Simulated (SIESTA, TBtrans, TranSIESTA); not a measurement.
## CO in line between two Bi chains: electron transport

A study of how the conductance of CO in line between two Bi chains changes with the level of theory. The current runs along the third cell vector; the first and last atoms are layers of the leads.

Method: PBE, numerical atomic orbitals (DZP), PseudoDojo norm-conserving files converted to PSML; other levels are named step by step, in the first sound run; inputs show where later runs differ, in SIESTA 5.4.2, TranSIESTA 5.4.2 and TBtrans 5.4.2.

Report form: the programs' logs are mostly left out.

### Step 1. The structure

The cell holds 12 atoms: 10 Bi, 1 C and 1 O. Its edges and angles: a = 9.000 Å, b = 9.000 Å, c = 31.235 Å, α = 90.0°, β = 90.0°, γ = 90.0°. Regions: left electrode layer, 3 atoms (3 Bi); scattering region, 6 atoms (4 Bi, 1 C and 1 O); right electrode layer, 3 atoms (3 Bi). Vacuum lies along a and b. The structure's axis is c.

Structure file:

```cif
data_structure
_symmetry_space_group_name_H-M 'P 1'
_symmetry_Int_Tables_number 1
_cell_length_a 9.0000
_cell_length_b 9.0000
_cell_length_c 31.2345
_cell_angle_alpha 90.000
_cell_angle_beta 90.000
_cell_angle_gamma 90.000
_cell_volume 2529.99
loop_
_atom_site_label
_atom_site_type_symbol
_atom_site_fract_x
_atom_site_fract_y
_atom_site_fract_z
_atom_site_occupancy
Bi1 Bi 0.50000 0.50000 0.04642 1
Bi2 Bi 0.50000 0.50000 0.13927 1
Bi3 Bi 0.50000 0.50000 0.23212 1
Bi4 Bi 0.50000 0.50000 0.32496 1
Bi5 Bi 0.50000 0.50000 0.41781 1
C6 C 0.50000 0.50000 0.48319 1
O7 O 0.50000 0.50000 0.52033 1
Bi8 Bi 0.50000 0.50000 0.58219 1
Bi9 Bi 0.50000 0.50000 0.67504 1
Bi10 Bi 0.50000 0.50000 0.76788 1
Bi11 Bi 0.50000 0.50000 0.86073 1
Bi12 Bi 0.50000 0.50000 0.95358 1
```

### Step 2. One principal layer of the lead

The half-infinite leads enter through self-energies, which come from the Hamiltonian of one bulk principal layer. This run also gives the lead's Fermi level, to which the junction is matched.

Input file ELEC.fdf:

```
SystemLabel ELEC
NumberOfAtoms 3
NumberOfSpecies 3
%block ChemicalSpeciesLabel
  1 83 Bi
  2 6 C
  3 8 O
%endblock ChemicalSpeciesLabel
LatticeConstant 1.0 Ang
%block LatticeVectors
  9.000000 0.000000 0.000000
  0.000000 9.000000 0.000000
  0.000000 0.000000 8.700000
%endblock LatticeVectors
AtomicCoordinatesFormat Ang
%block AtomicCoordinatesAndAtomicSpecies
  4.500000 4.500000 1.450000 1
  4.500000 4.500000 4.350000 1
  4.500000 4.500000 7.250000 1
%endblock AtomicCoordinatesAndAtomicSpecies
XC.Functional GGA
XC.Authors PBE
PAO.BasisSize DZP
PAO.EnergyShift 0.01 Ry
PAO.SplitNorm 0.15
Mesh.Cutoff 300 Ry
ElectronicTemperature 300 K
Spin non-polarized
MaxSCFIterations 200
SCF.MustConverge true
SCF.DM.Tolerance 0.0001
SCF.H.Tolerance 0.001 eV
SCF.Mixer.Method Pulay
SCF.Mixer.Weight 0.1
SCF.Mixer.History 10
WriteMullikenPop 1
%block kgrid.MonkhorstPack
  1 0 0 0.0
  0 1 0 0.0
  0 0 36 0.0
%endblock kgrid.MonkhorstPack
Diag.ParallelOverK true
TS.HS.Save true
TS.DE.Save true
```

Started as:

```sh
> OMP_NUM_THREADS=1 mpirun -n 2 siesta ELEC.fdf > dzp.lead.out
```

It took 11 s on 2 MPI ranks of Arm Neoverse N1, shared host; peak memory 0.48 GiB.

This step gave:

```
free energy                                    : -6690.7735 eV
Fermi energy                                   : -4.031 eV
orbitals                                       : 54
largest coupling past the next principal layer : 0 eV
```

SIESTA lists orbital radii in bohr. The longest on the lead's atoms, 7.03 bohr, is 3.72 Å, so two such orbitals overlap up to 7.43 Å; the nearest atoms of layers two apart are 11.60 Å apart. The projectors of the pseudopotentials let the Hamiltonian reach a little farther than the overlap.

A principal layer may touch only the next one. The stored Hamiltonian has no element past the next layer.

### Step 3. The junction at zero bias, case PBE, DZP

This step: PBE, numerical atomic orbitals (DZP), PseudoDojo norm-conserving files converted to PSML; open system by non-equilibrium Green functions (TranSIESTA 5.4.2).

The scattering region is made self-consistent with the leads attached; the density comes from a contour in the complex plane, and the charge is free to flow in or out.

Input file DEV.fdf:

```
SystemLabel DEV
NumberOfAtoms 12
NumberOfSpecies 3
%block ChemicalSpeciesLabel
  1 83 Bi
  2 6 C
  3 8 O
%endblock ChemicalSpeciesLabel
LatticeConstant 1.0 Ang
%block LatticeVectors
  9.000000 0.000000 0.000000
  0.000000 9.000000 0.000000
  0.000000 0.000000 31.234500
%endblock LatticeVectors
AtomicCoordinatesFormat Ang
%block AtomicCoordinatesAndAtomicSpecies
  4.500000 4.500000 1.450000 1
  4.500000 4.500000 4.350000 1
  4.500000 4.500000 7.250000 1
  4.500000 4.500000 10.150000 1
  4.500000 4.500000 13.050000 1
  4.500000 4.500000 15.092300 2
  4.500000 4.500000 16.252300 3
  4.500000 4.500000 18.184500 1
  4.500000 4.500000 21.084500 1
  4.500000 4.500000 23.984500 1
  4.500000 4.500000 26.884500 1
  4.500000 4.500000 29.784500 1
%endblock AtomicCoordinatesAndAtomicSpecies
XC.Functional GGA
XC.Authors PBE
PAO.BasisSize DZP
PAO.EnergyShift 0.01 Ry
PAO.SplitNorm 0.15
Mesh.Cutoff 300 Ry
ElectronicTemperature 300 K
Spin non-polarized
MaxSCFIterations 200
SCF.MustConverge true
SCF.DM.Tolerance 0.002
SCF.H.Tolerance 0.03 eV
TS.SCF.DM.Tolerance 0.0001
TS.SCF.H.Tolerance 2.205e-04 Ry
SCF.Mixer.Method Pulay
SCF.Mixer.Weight 0.1
SCF.Mixer.History 10
WriteMullikenPop 1
%block kgrid.MonkhorstPack
  1 0 0 0.0
  0 1 0 0.0
  0 0 5 0.0
%endblock kgrid.MonkhorstPack
%block TS.Elecs
  Left
  Right
%endblock TS.Elecs
%block TS.Elec.Left
  HS ELEC.TSHS
  DM-init bulk
  chemical-potential Left
  semi-inf-direction -A3
  electrode-position 1
  bulk true
  Eta 0.0001 eV
  Out-of-core true
  tbt.Out-of-core false
%endblock TS.Elec.Left
%block TS.Elec.Right
  HS ELEC.TSHS
  DM-init bulk
  chemical-potential Right
  semi-inf-direction +A3
  electrode-position end -1
  bulk true
  Eta 0.0001 eV
  Out-of-core true
  tbt.Out-of-core false
%endblock TS.Elec.Right
%block TS.ChemPots
  Left
  Right
%endblock TS.ChemPots
%block TS.ChemPot.Left
  mu V/2
  contour.eq
    begin
      C-Left
      T-Left
    end
%endblock TS.ChemPot.Left
%block TS.Contour.C-Left
  part circle
  from -50.0 eV + V/2 to -10 kT + V/2
  points 25
  method g-legendre
%endblock TS.Contour.C-Left
%block TS.Contour.T-Left
  part tail
  from prev to inf
  points 10
  method g-fermi
%endblock TS.Contour.T-Left
%block TS.ChemPot.Right
  mu -V/2
  contour.eq
    begin
      C-Right
      T-Right
    end
%endblock TS.ChemPot.Right
%block TS.Contour.C-Right
  part circle
  from -50.0 eV - V/2 to -10 kT - V/2
  points 25
  method g-legendre
%endblock TS.Contour.C-Right
%block TS.Contour.T-Right
  part tail
  from prev to inf
  points 10
  method g-fermi
%endblock TS.Contour.T-Right
TS.Elecs.Neglect.Principal true
TS.Contours.Eq.Pole 2.5 eV
%block TS.Contours.nEq
  neq
%endblock TS.Contours.nEq
%block TS.Contour.nEq.neq
  part line
  from -|V|/2 - 5 kT to |V|/2 + 5 kT
  delta 0.02 eV
  method mid-rule
%endblock TS.Contour.nEq.neq
SaveElectrostaticPotential true
DM.UseSaveDM true
SolutionMethod transiesta
TS.Voltage 0 eV
TS.SCF.dQ.Converge false
TS.Contours.nEq.Eta 0.005 eV
```

Started as:

```sh
> OMP_NUM_THREADS=1 mpirun -n 2 siesta DEV.fdf > dzp.scf0.out
```

Run time: 72 s. Hardware: 2 MPI ranks; peak memory 0.86 GiB.

This step gave:

```yaml
orbitals: 206
excess_charge_of_the_open_region: -0.00922 e
```

The open region is not held to a fixed charge; it ends 0.0092 electron under neutrality, which is small. The largest force on an atom between the electrode layers and over 3 Å from them is 7.9 eV/Å, so this geometry lies far from its minimum at this level.

### Step 4. T(E) at 0 V, case PBE, DZP

This step: PBE, numerical atomic orbitals (DZP), PseudoDojo norm-conserving files converted to PSML; open system by non-equilibrium Green functions (TBtrans 5.4.2).

T(E) comes from the Green function of the saved Hamiltonian with both leads attached, energy by energy.

Input file TBT.fdf:

```
TS.Voltage 0 eV
%block TBT.k
  1 0 0 0.0
  0 1 0 0.0
  0 0 1 0.0
%endblock TBT.k
%block TBT.Contour.line
  from -2.0125 eV to 2.0125 eV
  delta 0.025 eV
  method mid-rule
%endblock TBT.Contour.line
TBT.T.Bulk true
TBT.DOS.Gf true
TBT.T.Eig 3
TBT.Elecs.Eta 0.0001 eV
TBT.DOS.A true
TBT.Current.Orb true
%include DEV.fdf
```

Started as:

```sh
> OMP_NUM_THREADS=1 mpirun -n 2 tbtrans TBT.fdf > dzp.tbt0.out
```

Elapsed: 3.7 s, on 2 MPI ranks; peak memory 0.19 GiB.

Numbers from this step:

```yaml
transmission_at_the_fermi_level: 1.628
open_channels_of_the_lead: 2.999
conductance: 1.627 G₀
thermopower: 1.833 μV/K
```

One spin. Table of transmission by energy, zero at the Fermi level:

```
energy (eV)  transmission
     -2.000        0.0390
     -1.900        0.0404
     -1.800        0.0418
     -1.700        0.0431
     -1.600        0.0444
     -1.500        0.0457
     -1.400          1.71
     -1.325          1.94
     -1.300          1.94
     -1.200          1.90
     -1.100          1.87
     -1.000          1.84
     -0.900          1.82
     -0.800          1.81
     -0.700          1.80
     -0.600          1.79
     -0.500          1.77
     -0.400          1.75
     -0.300          1.73
     -0.200          1.70
     -0.100          1.67
      0.000          1.63
      0.100          1.58
      0.200          1.54
      0.300          1.48
      0.400          1.43
      0.500          1.36
      0.600          1.30
      0.700          1.23
      0.800          1.15
      0.900          1.07
      1.000         0.993
      1.100         0.907
      1.200         0.817
      1.300         0.722
      1.400         0.619
      1.500         0.507
      1.600         0.382
      1.700         0.239
      1.800        0.0822
      1.900        0.0834
      2.000        0.0848
```

Mulliken DOS an atom, one spin over height of the atomic layer and energy from the Fermi level.

Ten even steps from '_' (0.01 states/eV) to '@' (1.33 states/eV), each cell a mean:
```
____________
..______..::
::______::++
--..____::**
==..____--**
==..____--++
++..____==++
++..____====
++::..__==--
++::..__==::
==::..__==::
==::..__==::
==--..__==::
----..__==--
--==..__==--
--==..__++++
==++::__++**
++##::__**%%
@@@@--__##@@
____________
____________
____________
```
Columns: height of the atomic layer (Å) from 10.2 to 21.1 (not evenly spaced); rows upwards: energy from the Fermi level (eV) from -2 to 2.

One spin. The open channels of the lead by energy, zero at the Fermi level:

```
energy (eV)  open channels of the lead
     -2.000                      1.000
     -1.900                      1.000
     -1.800                      1.000
     -1.700                      1.000
     -1.600                      1.000
     -1.500                      1.000
     -1.400                       3.00
     -1.300                       3.00
     -1.200                       3.00
     -1.100                       3.00
     -1.000                       3.00
     -0.900                       3.00
     -0.800                       3.00
     -0.700                       3.00
     -0.600                       3.00
     -0.500                       3.00
     -0.400                       3.00
     -0.300                       3.00
     -0.200                       3.00
     -0.100                       3.00
      0.000                       3.00
      0.100                       3.00
      0.200                       3.00
      0.300                       3.00
      0.400                       3.00
      0.500                       3.00
      0.600                       3.00
      0.700                       3.00
      0.800                       3.00
      0.900                       3.00
      1.000                       3.00
      1.100                       3.00
      1.200                       3.00
      1.300                       3.00
      1.400                       3.00
      1.500                       3.00
      1.600                       3.00
      1.700                       3.00
      1.800                      1.000
      1.900                      1.000
      2.000                      1.000
```

One spin; device region. Density of states, device against energy, zero at the Fermi level; read off at these points:

energy (eV), density of states, device (states/eV) and a bar:
```
    -2.00       0.24 
    -1.80       0.26 
    -1.60       0.27 
    -1.42       6.48 ##############################
    -1.40       6.43 ##############################
    -1.20       4.09 ###################
    -1.00       3.19 ##############
    -0.80       2.71 ############
    -0.60       2.46 ###########
    -0.40       2.32 ##########
    -0.20       2.24 ##########
     0.00       2.22 ##########
     0.20       2.23 ##########
     0.40       2.27 ##########
     0.60       2.31 ##########
     0.80       2.33 ##########
     1.00       2.31 ##########
     1.20       2.22 ##########
     1.40       2.01 ########
     1.60       1.61 #######
     1.80       0.35 #
     2.00       0.34
```

Table of eigenchannel transmission by energy, zero at the Fermi level:

```
energy (eV)  channel 1  channel 2  channel 3
     -2.000     0.0390    7.9e-13    7.9e-13
     -1.900     0.0404    2.8e-12    2.8e-12
     -1.800     0.0418    1.2e-11    1.2e-11
     -1.700     0.0431    7.5e-11    7.5e-11
     -1.600     0.0444    8.9e-10    8.9e-10
     -1.500     0.0457     6.4e-8     6.4e-8
     -1.400      0.833      0.833     0.0470
     -1.300      0.947      0.947     0.0482
     -1.200      0.927      0.927     0.0494
     -1.100      0.907      0.907     0.0506
     -1.000      0.894      0.894     0.0517
     -0.900      0.886      0.886     0.0529
     -0.800      0.879      0.879     0.0540
     -0.700      0.872      0.872     0.0551
     -0.600      0.865      0.865     0.0562
     -0.500      0.857      0.857     0.0573
     -0.400      0.847      0.847     0.0584
     -0.300      0.834      0.834     0.0595
     -0.200      0.819      0.819     0.0605
     -0.100      0.802      0.802     0.0616
      0.000      0.783      0.783     0.0626
      0.100      0.761      0.761     0.0637
      0.200      0.736      0.736     0.0647
      0.300      0.709      0.709     0.0657
      0.400      0.679      0.679     0.0667
      0.500      0.648      0.648     0.0678
      0.600      0.614      0.614     0.0688
      0.700      0.578      0.578     0.0698
      0.800      0.540      0.540     0.0709
      0.900      0.501      0.501     0.0719
      1.000      0.460      0.460     0.0730
      1.100      0.417      0.417     0.0741
      1.200      0.371      0.371     0.0752
      1.300      0.323      0.323     0.0763
      1.400      0.271      0.271     0.0774
      1.500      0.214      0.214     0.0786
      1.600      0.151      0.151     0.0797
      1.700     0.0809     0.0790     0.0790
      1.800     0.0822     2.5e-7     2.5e-7
      1.900     0.0834     3.9e-9     3.9e-9
      2.000     0.0848     1.2e-9     1.2e-9
```

The conductance is 1.63 G0. The largest eigenchannels at the Fermi level pass 0.78, 0.78 and 0.063. By hand: With G0 = 2e²/h = 77.48 µS, G = 1.63 × 77.48 µS = 126 µS, a resistance of 7.93 kΩ. Mott's formula S = −(π²k²T/3e) d ln T/dE has the factor 7.33 µV/K × eV at 300 K; T(−0.05 eV) = 1.648 and T(+0.05 eV) = 1.607 give a slope of -0.250 per eV and S ≈ 1.83 µV/K, against 1.83 from the full integral. The shot noise follows from the channels: F = ΣT(1 − T)/ΣT = 0.399 / 1.63 = 0.25.

### Step 5. Self-consistent junction, 0 V, case basis TZP

This step: PBE, numerical atomic orbitals (TZP), PseudoDojo norm-conserving files converted to PSML; open system by non-equilibrium Green functions (TranSIESTA 5.4.2).

Changed here: basis TZP. A smaller basis is cheaper as a rule and a larger one more complete; the conductance shows what that is worth. The electrode was run again at this level first.

DEV.fdf, as its differences from that of step 3:

```diff
@@ -31,3 +31,3 @@
 XC.Authors PBE
-PAO.BasisSize DZP
+PAO.BasisSize TZP
 PAO.EnergyShift 0.01 Ry
```

Started as:

```sh
> OMP_NUM_THREADS=1 mpirun -n 2 siesta DEV.fdf > tzp.scf0.out
```

The job ended after 82 s (2 MPI ranks; peak memory 0.91 GiB).

The open region is not held to a fixed charge; it ends 0.011 electron under neutrality, which is small. The largest force on an atom between the electrode layers and over 3 Å from them is 7.6 eV/Å, so this geometry lies far from its minimum at this level.

### Step 6. T(E) at 0 V, case basis TZP

This step: PBE, numerical atomic orbitals (TZP), PseudoDojo norm-conserving files converted to PSML; open system by non-equilibrium Green functions (TBtrans 5.4.2).

TBT.fdf is that of step 4.

Started as:

```sh
> OMP_NUM_THREADS=1 mpirun -n 2 tbtrans TBT.fdf > tzp.tbt0.out
```

It took 5.8 s on 2 MPI ranks; peak memory 0.19 GiB.

One spin. Transmission against energy, zero at the Fermi level:

```
energy (eV)  transmission
     -2.000        0.0387
     -1.900        0.0401
     -1.800        0.0414
     -1.700        0.0428
     -1.600        0.0441
     -1.500        0.0453
     -1.400          1.72
     -1.325          1.94
     -1.300          1.94
     -1.200          1.90
     -1.100          1.86
     -1.000          1.83
     -0.900          1.82
     -0.800          1.80
     -0.700          1.79
     -0.600          1.78
     -0.500          1.76
     -0.400          1.74
     -0.300          1.72
     -0.200          1.69
     -0.100          1.66
      0.000          1.62
      0.100          1.58
      0.200          1.53
      0.300          1.48
      0.400          1.43
      0.500          1.36
      0.600          1.30
      0.700          1.23
      0.800          1.15
      0.900          1.08
      1.000         0.996
      1.100         0.910
      1.200         0.820
      1.300         0.723
      1.400         0.619
      1.500         0.504
      1.600         0.376
      1.700         0.229
      1.800        0.0810
      1.900        0.0822
      2.000        0.0835
```

The conductance is 1.62 G0, within 0.5 % of that of the case PBE, DZP. The largest eigenchannels at the Fermi level pass 0.78, 0.78 and 0.062.

### Step 7. Self-consistent junction, 0 V, case functional LDA

This step: LDA, numerical atomic orbitals (DZP), PseudoDojo norm-conserving files converted to PSML; open system by non-equilibrium Green functions (TranSIESTA 5.4.2).

Changed here: functional LDA. The functional moves the levels of the channel against the Fermi level. The electrode was run again at this level first.

DEV.fdf, as its differences from that of step 5:

```diff
@@ -29,5 +29,5 @@
 %endblock AtomicCoordinatesAndAtomicSpecies
-XC.Functional GGA
-XC.Authors PBE
-PAO.BasisSize TZP
+XC.Functional LDA
+XC.Authors PW92
+PAO.BasisSize DZP
 PAO.EnergyShift 0.01 Ry
```

Started as:

```sh
> OMP_NUM_THREADS=1 mpirun -n 2 siesta DEV.fdf > lda.scf0.out
```

Run time: 46 s. Hardware: 2 MPI ranks; peak memory 0.86 GiB.

The open region is not held to a fixed charge; it ends 0.011 electron under neutrality, which is small. The largest force on an atom between the electrode layers and over 3 Å from them is 7.4 eV/Å, so this geometry lies far from its minimum at this level.

### Step 8. Transmission at zero bias, case functional LDA

This step: LDA, numerical atomic orbitals (DZP), PseudoDojo norm-conserving files converted to PSML; open system by non-equilibrium Green functions (TBtrans 5.4.2).

TBT.fdf is that of step 6.

Started as:

```sh
> OMP_NUM_THREADS=1 mpirun -n 2 tbtrans TBT.fdf > lda.tbt0.out
```

It took 3.7 s on 2 MPI ranks; peak memory 0.2 GiB.

One spin. The transmission by energy, zero at the Fermi level:

energy (eV), transmission and a bar:
```
   -2.000       0.04 
   -1.900       0.04 
   -1.800       0.04 
   -1.700       0.04 
   -1.600       0.04 
   -1.500       0.04 
   -1.400       1.57 ########################
   -1.300       1.93 ##############################
   -1.275       1.93 ##############################
   -1.200       1.91 ##############################
   -1.100       1.88 #############################
   -1.000       1.86 #############################
   -0.900       1.84 #############################
   -0.800       1.83 ############################
   -0.700       1.82 ############################
   -0.600       1.80 ############################
   -0.500       1.79 ############################
   -0.400       1.77 ############################
   -0.300       1.75 ###########################
   -0.200       1.72 ###########################
   -0.100       1.69 ##########################
    0.000       1.65 ##########################
    0.100       1.61 #########################
    0.200       1.57 ########################
    0.300       1.52 #######################
    0.400       1.46 #######################
    0.500       1.40 ######################
    0.600       1.33 #####################
    0.700       1.26 ###################
    0.800       1.18 ##################
    0.900       1.10 #################
    1.000       1.02 ################
    1.100       0.93 ##############
    1.200       0.83 #############
    1.300       0.73 ###########
    1.400       0.62 #########
    1.500       0.50 #######
    1.600       0.37 #####
    1.700       0.22 ###
    1.800       0.08 #
    1.900       0.08 #
    2.000       0.08 #
```

The conductance is 1.65 G0, 1.7 % over that of the case PBE, DZP. The largest eigenchannels at the Fermi level pass 0.80, 0.80 and 0.060.

(Part 1 of 2 ends here.)

[Logs are printed without paths, hosts, clocks, repeated set-up lines and the standing remarks that a program may print on its own settings, such as how far it seeks lower states.]

[Hosts, paths, dates, database ids (printed as entryN), source tags and the programs' standing remarks are cut or masked in the printed files.]
